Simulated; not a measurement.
# LiH/LiF: band offsets and transmission through a thin layer, part 4 of 6

Wanted: offsets, T(E) and decay with thickness for LiH/LiF. The lead is LiH rock salt(111) and the layer set into it LiF rock salt(111), on a common net of side 2.857 Å (+0.8 % and -0.7 % against typed lattice constants near PBE's). Layer spacings come from each crystal relaxed along the normal on that net, and the joins take the mean spacing. The first steps treat the bulk crystals alone. LDA has lattice constants of its own, so the true strain differs.

LDA DFT, plane waves, PAW files (the session's first sound run).

So far, slowest decay in the lead, at its filling level (Å⁻¹): step 6 (T(E) of the stack, stack LiH 16 / LiF 2, barrier thickness …) 0.221.

**7. Transmission through the layer, stack LiH 16 / LiF 4, barrier thickness 4.45 Å**

Level of this step: LDA DFT, plane waves, PAW files; ballistic transmission by layer matching, the first crystal as both leads.

System of this step: LiH (16) / LiF (4). The cell holds 20 atoms: 8 H, 10 Li and 2 F. Cell: a = 2.857 Å, b = 2.857 Å, c = 22.489 Å, α = 86.4°, β = 93.6°, γ = 120.0°. Regions: 0: LiH, 16 atoms (8 H and 8 Li); 1: LiF, 4 atoms (2 F and 2 Li). The structure's axis is c.

A thicker layer on the same net, with the same lead.

Input file input.yaml:

```yaml
crystal:
  lattice:
    - [2.857, 0.0, 0.0]
    - [-1.4285, 2.4742345786, 0.0]
    - [-1.4285, 0.8247448595, 22.4288816325]
  atoms:
    - { symbol: H, position: [0.3333333333, 0.6666666667, 0.0] }
    - { symbol: Li, position: [0.6833733147, 0.3166266853, 0.050119944] }
    - { symbol: H, position: [0.033413296, -0.033413296, 0.1002398879] }
    - { symbol: Li, position: [0.3834532773, 0.6165467227, 0.1503598319] }
    - { symbol: H, position: [0.7334932586, 0.2665067414, 0.2004797758] }
    - { symbol: Li, position: [0.0835332399, -0.0835332399, 0.2505997198] }
    - { symbol: H, position: [0.4335732213, 0.5664267787, 0.3007196638] }
    - { symbol: Li, position: [0.7836132026, 0.2163867974, 0.3508396077] }
    - { symbol: H, position: [0.1336531839, -0.1336531839, 0.4009595517] }
    - { symbol: Li, position: [0.4836931652, 0.5163068348, 0.4510794956] }
    - { symbol: H, position: [0.8337331465, 0.1662668535, 0.5011994396] }
    - { symbol: Li, position: [0.1837731279, -0.1837731279, 0.5513193836] }
    - { symbol: H, position: [0.5338131092, 0.4661868908, 0.6014393275] }
    - { symbol: Li, position: [0.8838530905, 0.1161469095, 0.6515592715] }
    - { symbol: H, position: [0.2338930718, -0.2338930718, 0.7016792154] }
    - { symbol: Li, position: [0.5839330531, 0.4160669469, 0.7517991594] }
    - { symbol: F, position: [0.9338730812, 0.0661269188, 0.8016192435] }
    - { symbol: Li, position: [0.2837131559, -0.2837131559, 0.8511394676] }
    - { symbol: F, position: [0.6335532306, 0.3664467694, 0.9006596918] }
    - { symbol: Li, position: [0.9833933053, 0.0166066947, 0.9501799159] }
kpoints:
  mp_grid: { grid: [12, 12, 1] }
scf:
  occupations: { method: fixed }
  max_iter: 120
hamiltonian:
  xc: lda
output:
  eigenvalues: true
  transmission:
    leads: [[7, 9]]
    kpoints: [[0.0, 0.0], [0.0, 0.5]]
    e_range: [-1.5, 4.6]
    de: 0.08
  write_potential: true
  write_density: true
  volumetric_format: npy
  elf: true
```

Run with:

```bash
$ dft run input.yaml --threads 4 --pin off --max-ram 8192MiB --backend cpu --events-out ev --progress --plain --runs-dir out
```

Numbers of over 12 decimals in the logs are rounded to 6 here.

The program printed:

```text
Warning: crystal.symmetry: narrowed to the stabiliser of the k-point mesh — unitary ops 6 → 2; excluded 4 operations that carry a point of the 12×12×1 mesh (shift [0, 0, 0]) off the mesh (the run samples exactly the mesh kpoints.mp_grid names, as under crystal.symmetry.detect: false, and its converged state has the mesh's symmetry, not the crystal's; ε∞, the Born charges and the force constants of a linear response (`dielectric:` by the response, `phonons.method: dfpt`) are averaged over those of the crystal's operations that the state keeps within a tolerance, where `mesh_tensors`, `unaveraged_element` or `gamma_mean_max_change_ev_ang2` stands beside them; [rest of the remark cut]
[...]
Crystal: 20 atoms, lattice volume = 158.547 Å³
Basis set: ecut = 420 eV, 3129 PW (Γ)
Bands: 46, of which v1, the nominal top of the filled ones, is band 26 counted from 1 (25 counted from 0)
Symmetry: 2 space group operations
k-points: 43 of 144 (time reversal used)
[...]
SCF iter   1: F=—  HF=-3743.019440 eV  |F-HF|=—  |Δ(HF+E_count)|=         —  Δρ=1.47e-2  dr2=2.29e-1  ethr=1.77e-3  ⟨swp⟩=4.3  Hψ=6952  notcnv=0  defer=715
[...]
SCF iter   8: F=-3742.895718 eV  HF=-3742.895718 eV  |F-HF|=3.30e-9  |Δ(HF+E_count)|=   6.87e-9  Δρ=5.18e-6  dr2=3.75e-8  ethr=1.92e-10  ⟨swp⟩=15.0  Hψ=12339  notcnv=0
SCF 1 converged in 8 iterations: F = -3742.895718 eV  dr2 = 3.75e-8
[...]
transmission: 11 of 56 steps passed
transmission: 19 of 56 steps passed
[...]
transmission: 56 of 56 steps passed
SCF converged after 8 iterations
Free energy (F): -3742.895718 eV
[...]
Internal energy: -3742.895718 eV  (E = F + TS)
E sigma→0 (E₀):  -3742.895718 eV
Fermi energy:    1.490624 eV
[...]
--- Band table (eV; the first three rows and the last of 43) ---
  k-point 0: bands = [... 22 lower, -2.3942, -1.7225, -1.3760, -0.9856, 6.4796, 7.1129, 7.2025, 8.2263, ... 16 higher]
  k-point 1: bands = [... 22 lower, -2.2746, -1.6210, -1.2457, -0.8525, 6.5737, 7.2143, 7.3019, 8.3652, ... 16 higher]
  k-point 2: bands = [... 22 lower, -1.9441, -1.3106, -0.8702, -0.4611, 6.7263, 7.3998, 7.5752, 8.7751, ... 16 higher]
  k-point 42: bands = [... 22 lower, 0.0292, 0.5624, 1.0407, 1.4906, 4.4784, 5.1240, 5.8324, 6.2684, ... 16 higher]
--- Transmission ---
  basis      : 61 plane waves across, 28 finite elements along
  points     : 2, as listed
[...]
channels       : 0.000000e0 a spin
[...]
slowest decay  : 0.2220 /Å at (0.0000, 0.5000)
  junction   : crystal 0 to crystal 0, 8.10 to 28.28 Å
    transmission   : 0.000000e0 a spin
[...]
```

Run time: 8.6 s. Hardware: 4 threads of Arm Neoverse V2, shared host; peak memory 0.55 GiB; 34 s of CPU time.

This step gave:

```yaml
free_energy: -3742.8957 eV
fermi_energy: 1.491 eV
gap_on_the_k_mesh: 2.988 eV
potential_step_in_the_lower_lead: 2.2 meV
```

One spin. The transmission, mean over the listed wavevectors by energy, zero at the highest filled level on the SCF mesh:

energy (eV), transmission, mean over the listed wavevectors and a bar:
```
    -1.50    0.00614 ####################
    -1.34    0.00632 ####################
    -1.18    0.00640 #####################
    -1.02    0.00638 #####################
    -0.86    0.00627 ####################
    -0.70    0.00604 ###################
    -0.54    0.00566 ##################
    -0.38    0.00508 ################
    -0.22    0.00421 ##############
    -0.06    0.00293 #########
     0.02    0.00208 #######
     0.18    0.00000 
     0.34    0.00000 
     0.50    0.00000 
     0.66    0.00000 
     0.82    0.00000 
     0.98    0.00000 
     1.14    0.00000 
     1.30    0.00000 
     1.46    0.00000 
     1.62    0.00000 
     1.78    0.00000 
     1.94    0.00000 
     2.10    0.00000 
     2.26    0.00000 
     2.42    0.00000 
     2.58    0.00000 
     2.74    0.00000 
     2.90    0.00204 #######
     3.14    0.00464 ###############
     3.30    0.00588 ###################
     3.46    0.00686 ######################
     3.62    0.00764 #########################
     3.78    0.00827 ###########################
     3.94    0.00875 ############################
     4.10    0.00909 #############################
     4.26    0.00928 ##############################
     4.34    0.00930 ##############################
     4.42    0.00926 ##############################
     4.58    0.00889 #############################
```

ELF in the ca plane at fractional y = 0.017, with atoms of H and F and Li within 0.2 Å of it. It is the smooth field of the valence electrons, not physical close to the nuclei.

Ten even steps from '0' (0.02) to '9' (1.00), each cell a mean:
```
01000047521599983001027710000476675100017930
22002101102799994111028710100477774000101201
33013101102799982001002104520157751013320026
22000036521489830001100159961012210015641048
11000389961134201002311389972000000015641037
01102899982011014203321489971012310013420013
01113899982122101002200158841157762001102410
01001699951268620001001103310377775100018950
```
Columns run along c (16.0 Å, from fractional 0.29 to 1.00 of the cell), rows up along a (2.9 Å). Atoms in or near the plane, at fractional coordinates: F at (0.80, 0.93), Li at (0.95, 0.98).

Valence density in the ca plane at fractional y = 0.017, with atoms of H and F and Li within 0.2 Å of it. It is the smooth field of the valence electrons, not physical close to the nuclei.

Values in e/Å³, 5 rows by 16 columns, each cell a mean:
```
0.1 0.1 0.3 0.1 0.1 0.1 0.1 0.1 0.2 0.1 0.1 0.4 0.1 0.1 2.1 0.7
0.1 0.1 0.1 0.1 0.3 0.1 0.1 0.3 0.4 0.1 0.1 0.4 0.1 0.1 0.6 0.2
0.1 0.1 0.1 0.1 0.2 0.1 0.1 0.1 0.1 0.2 0.1 0.1 0.1 0.1 0.1 0.2
0.1 0.1 0.3 0.1 0.1 1.0 0.2 0.1 0.2 0.4 0.1 0.1 0.6 0.1 0.1 0.2
0.1 0.2 0.8 0.1 0.1 2.0 0.4 0.1 0.2 0.3 0.1 0.1 0.1 0.1 0.2 0.1
```
Columns run along c (16.0 Å, from fractional 0.00 to 0.71 of the cell), rows up along a (2.9 Å). Atoms in or near the plane, at fractional coordinates: H at (0.10, 0.03).

Electrostatic potential energy in the ca plane at fractional y = 0.017, with atoms of H and F and Li within 0.2 Å of it. With pseudopotentials it is smooth inside the atoms' cores, unlike the true potential.

Ten even steps from '0' (-27 eV) to '9' (5 eV), each cell a mean:
```
99987899999998999999851159999930019999951038
99864689999985799999841169999950059999985579
99853589999998899999974589999997799999998899
99976799999999998899998899999999998889999999
99999999999999975689999999999999987789999999
99999987899999863489999999999999998899998889
89999985899999975689999999999997689999974368
89999999999999998899985589999960039999950028
```
Columns run along c (16.0 Å, from fractional 0.29 to 1.00 of the cell; values clipped at the 3rd and 97th percentile), rows up along a (2.9 Å). Atoms in or near the plane, at fractional coordinates: F at (0.80, 0.93), Li at (0.95, 0.98).

At the listed wavevectors the lead's channels close after +0.10 eV and open again at +2.82 eV (grid energies). At +3.02 eV, 0.2 eV over the upper of these grid energies, the mean transmission is 0.0035, and at -0.10 eV it is 0.0033. In the worse lead the potential repeats within 2.2 meV, which the program lets pass.

**8. T(E) of the stack, stack LiH 16 / LiF 6, barrier thickness 6.67 Å**

System of this step: LiH (16) / LiF (6). The cell holds 22 atoms: 8 H, 11 Li and 3 F. Cell: a = 2.857 Å, b = 2.857 Å, c = 24.705 Å, α = 93.3°, β = 86.7°, γ = 120.0°. Regions: 0: LiH, 16 atoms (8 H and 8 Li); 1: LiF, 6 atoms (3 F and 3 Li). The structure's axis is c.

A thicker layer on the same net, with the same lead.

Input file input.yaml:

```yaml
crystal:
  lattice:
    - [2.857, 0.0, 0.0]
    - [-1.4285, 2.4742345786, 0.0]
    - [1.4285, -0.8247448595, 24.6502481247]
  atoms:
    - { symbol: H, position: [0.3333333333, 0.6666666667, 0.0] }
    - { symbol: Li, position: [0.6514655446, 0.3485344554, 0.0456033661] }
    - { symbol: H, position: [-0.0304022441, 0.0304022441, 0.0912067323] }
    - { symbol: Li, position: [0.2877299672, 0.7122700328, 0.1368100984] }
    - { symbol: H, position: [0.6058621785, 0.3941378215, 0.1824134645] }
    - { symbol: Li, position: [-0.0760056102, 0.0760056102, 0.2280168307] }
    - { symbol: H, position: [0.2421266011, 0.7578733989, 0.2736201968] }
    - { symbol: Li, position: [0.5602588124, 0.4397411876, 0.3192235629] }
    - { symbol: H, position: [-0.1216089764, 0.1216089764, 0.3648269291] }
    - { symbol: Li, position: [0.1965232349, 0.8034767651, 0.4104302952] }
    - { symbol: H, position: [0.5146554462, 0.4853445538, 0.4560336613] }
    - { symbol: Li, position: [-0.1672123425, 0.1672123425, 0.5016370275] }
    - { symbol: H, position: [0.1509198688, 0.8490801312, 0.5472403936] }
    - { symbol: Li, position: [0.4690520801, 0.5309479199, 0.5928437597] }
    - { symbol: H, position: [-0.2128157086, 0.2128157086, 0.6384471259] }
    - { symbol: Li, position: [0.1053165027, 0.8946834973, 0.684050492] }
    - { symbol: F, position: [0.4235396599, 0.5764603401, 0.7293810202] }
    - { symbol: Li, position: [-0.2581462368, 0.2581462368, 0.7744387105] }
    - { symbol: F, position: [0.0601678664, 0.9398321336, 0.8194964008] }
    - { symbol: Li, position: [0.3784819696, 0.6215180304, 0.8645540912] }
    - { symbol: F, position: [-0.3032039272, 0.3032039272, 0.9096117815] }
    - { symbol: Li, position: [0.0151101761, 0.9848898239, 0.9546694718] }
kpoints:
  mp_grid: { grid: [12, 12, 1] }
scf:
  occupations: { method: fixed }
  max_iter: 120
hamiltonian:
  xc: lda
output:
  eigenvalues: true
  transmission:
    leads: [[7, 9]]
    kpoints: [[0.0, 0.0], [0.0, 0.5]]
    e_range: [-1.5, 4.6]
    de: 0.08
  write_potential: true
  write_density: true
  volumetric_format: npy
```

The program printed:

```text
[...]
Crystal: 22 atoms, lattice volume = 174.250 Å³
Basis set: ecut = 420 eV, 3419 PW (Γ)
Bands: 53, of which v1, the nominal top of the filled ones, is band 31 counted from 1 (30 counted from 0)
Symmetry: 2 space group operations
k-points: 43 of 144 (time reversal used)
[...]
k-point 42: bands = [... 27 lower, 0.3616, 0.8503, 1.3714, 1.7925, 4.8037, 5.3980, 6.1863, 6.5800, ... 18 higher]
--- Transmission ---
  basis      : 61 plane waves across, 31 finite elements along
  points     : 2, as listed
[...]
channels       : 0.000000e0 a spin
[...]
slowest decay  : 0.2207 /Å at (0.0000, 0.5000)
  junction   : crystal 0 to crystal 0, 8.10 to 30.50 Å
    transmission   : 0.000000e0 a spin
[...]
[key lines of the parts left out:]
SCF converged after 7 iterations
Free energy (F): -4741.573282 eV
Fermi energy:    1.795756 eV
```

Run time: 9.8 s. Hardware: 4 threads; peak memory 0.63 GiB.

One spin. Transmission, mean over the listed wavevectors against energy, zero at the highest filled level on the SCF mesh:

```
energy (eV)  transmission, mean over the listed wavevectors
      -1.50                                          4.2e-4
      -1.26                                          4.0e-4
      -1.10                                          3.9e-4
      -0.86                                          3.6e-4
      -0.70                                          3.4e-4
      -0.46                                          2.9e-4
      -0.22                                          2.2e-4
      -0.06                                          1.5e-4
       0.02                                          1.1e-4
       0.18                                               0
       0.42                                               0
       0.58                                               0
       0.82                                               0
       0.98                                               0
       1.22                                               0
       1.46                                               0
       1.62                                               0
       1.86                                               0
       2.10                                               0
       2.26                                               0
       2.50                                               0
       2.66                                               0
       2.90                                          1.2e-4
       3.14                                          2.9e-4
       3.30                                          3.9e-4
       3.54                                          5.3e-4
       3.78                                          6.7e-4
       3.94                                          7.6e-4
       4.18                                          9.1e-4
       4.34                                         0.00102
       4.58                                         0.00122
```

At the listed wavevectors the lead's channels close after +0.10 eV and open again at +2.82 eV (grid energies). At +3.02 eV, 0.2 eV over the upper of these grid energies, the mean transmission is 2.1e-4, and at -0.10 eV it is 1.7e-4. In the worse lead the potential repeats within 2 meV, which the program lets pass.

**9. T(E) of the stack, stack LiH 16 / LiF 10, barrier thickness 11.11 Å**

System of this step: LiH (16) / LiF (10). The cell holds 26 atoms: 8 H, 13 Li and 5 F. Its edges and angles: a = 2.857 Å, b = 2.857 Å, c = 29.140 Å, α = 87.2°, β = 92.8°, γ = 120.0°. Regions: 0: LiH, 16 atoms (8 H and 8 Li); 1: LiF, 10 atoms (5 F and 5 Li). The structure's axis is c.

A thicker layer on the same net, with the same lead.

Input file input.yaml:

```yaml
crystal:
  lattice:
    - [2.857, 0.0, 0.0]
    - [-1.4285, 2.4742345786, 0.0]
    - [-1.4285, 0.8247448595, 29.0929811092]
  atoms:
    - { symbol: H, position: [0.3333333333, 0.6666666667, 0.0] }
    - { symbol: Li, position: [0.6795464547, 0.3204535453, 0.0386393641] }
    - { symbol: H, position: [0.0257595761, -0.0257595761, 0.0772787282] }
    - { symbol: Li, position: [0.3719726975, 0.6280273025, 0.1159180924] }
    - { symbol: H, position: [0.7181858188, 0.2818141812, 0.1545574565] }
    - { symbol: Li, position: [0.0643989402, -0.0643989402, 0.1931968206] }
    - { symbol: H, position: [0.4106120616, 0.5893879384, 0.2318361847] }
    - { symbol: Li, position: [0.756825183, 0.243174817, 0.2704755489] }
    - { symbol: H, position: [0.1030383043, -0.1030383043, 0.309114913] }
    - { symbol: Li, position: [0.4492514257, 0.5507485743, 0.3477542771] }
    - { symbol: H, position: [0.7954645471, 0.2045354529, 0.3863936412] }
    - { symbol: Li, position: [0.1416776685, -0.1416776685, 0.4250330054] }
    - { symbol: H, position: [0.4878907898, 0.5121092102, 0.4636723695] }
    - { symbol: Li, position: [0.8341039112, 0.1658960888, 0.5023117336] }
    - { symbol: H, position: [0.1803170326, -0.1803170326, 0.5409510977] }
    - { symbol: Li, position: [0.5265301539, 0.4734698461, 0.5795904618] }
    - { symbol: F, position: [0.8726662175, 0.1273337825, 0.6179986526] }
    - { symbol: Li, position: [0.2187252233, -0.2187252233, 0.65617567] }
    - { symbol: F, position: [0.5647842291, 0.4352157709, 0.6943526874] }
    - { symbol: Li, position: [0.9108432349, 0.0891567651, 0.7325297048] }
    - { symbol: F, position: [0.2569022407, -0.2569022407, 0.7707067222] }
    - { symbol: Li, position: [0.6029612465, 0.3970387535, 0.8088837396] }
    - { symbol: F, position: [0.9490202523, 0.0509797477, 0.847060757] }
    - { symbol: Li, position: [0.2950792581, -0.2950792581, 0.8852377744] }
    - { symbol: F, position: [0.6411382639, 0.3588617361, 0.9234147918] }
    - { symbol: Li, position: [0.9871972697, 0.0128027303, 0.9615918092] }
kpoints:
  mp_grid: { grid: [12, 12, 1] }
scf:
  occupations: { method: fixed }
  max_iter: 120
hamiltonian:
  xc: lda
output:
  eigenvalues: true
  transmission:
    leads: [[7, 9]]
    kpoints: [[0.0, 0.0], [0.0, 0.5]]
    e_range: [-1.5, 4.6]
    de: 0.08
  write_potential: true
  write_density: true
  volumetric_format: npy
```

The program printed:

```text
[...]
Crystal: 26 atoms, lattice volume = 205.655 Å³
Basis set: ecut = 420 eV, 4045 PW (Γ)
Bands: 67, of which v1, the nominal top of the filled ones, is band 41 counted from 1 (40 counted from 0)
Symmetry: 2 space group operations
k-points: 43 of 144 (time reversal used)
[...]
k-point 42: bands = [... 37 lower, 0.8371, 1.3341, 1.8473, 2.2735, 5.2805, 5.8847, 6.6554, 7.0597, ... 22 higher]
--- Transmission ---
  basis      : 61 plane waves across, 37 finite elements along
  points     : 2, as listed
[...]
channels       : 0.000000e0 a spin
[...]
slowest decay  : 0.2207 /Å at (0.0000, 0.5000)
  junction   : crystal 0 to crystal 0, 8.10 to 34.94 Å
    transmission   : 0.000000e0 a spin
[...]
[key lines of the parts left out:]
SCF converged after 8 iterations
Free energy (F): -6738.928183 eV
Fermi energy:    2.273694 eV
```

Elapsed: 16 s, on 4 threads; peak memory 0.79 GiB; 65 s of CPU time.

At the listed wavevectors the lead's channels close after +0.10 eV and open again at +2.82 eV (grid energies). At +3.02 eV, 0.2 eV over the upper of these grid energies, the mean transmission is 7.5e-7, and at -0.10 eV it is 4.0e-7. In the worse lead the potential repeats within 1.5 meV, which the program lets pass.

(Part 4 of 6 ends here.)

[Logs are printed without paths, hosts, clocks, repeated set-up lines and the standing remarks that a program may print on its own settings, such as how far it seeks lower states.]

[Hosts, paths, dates, database ids (printed as entryN), source tags and the programs' standing remarks are cut or masked in the printed files.]
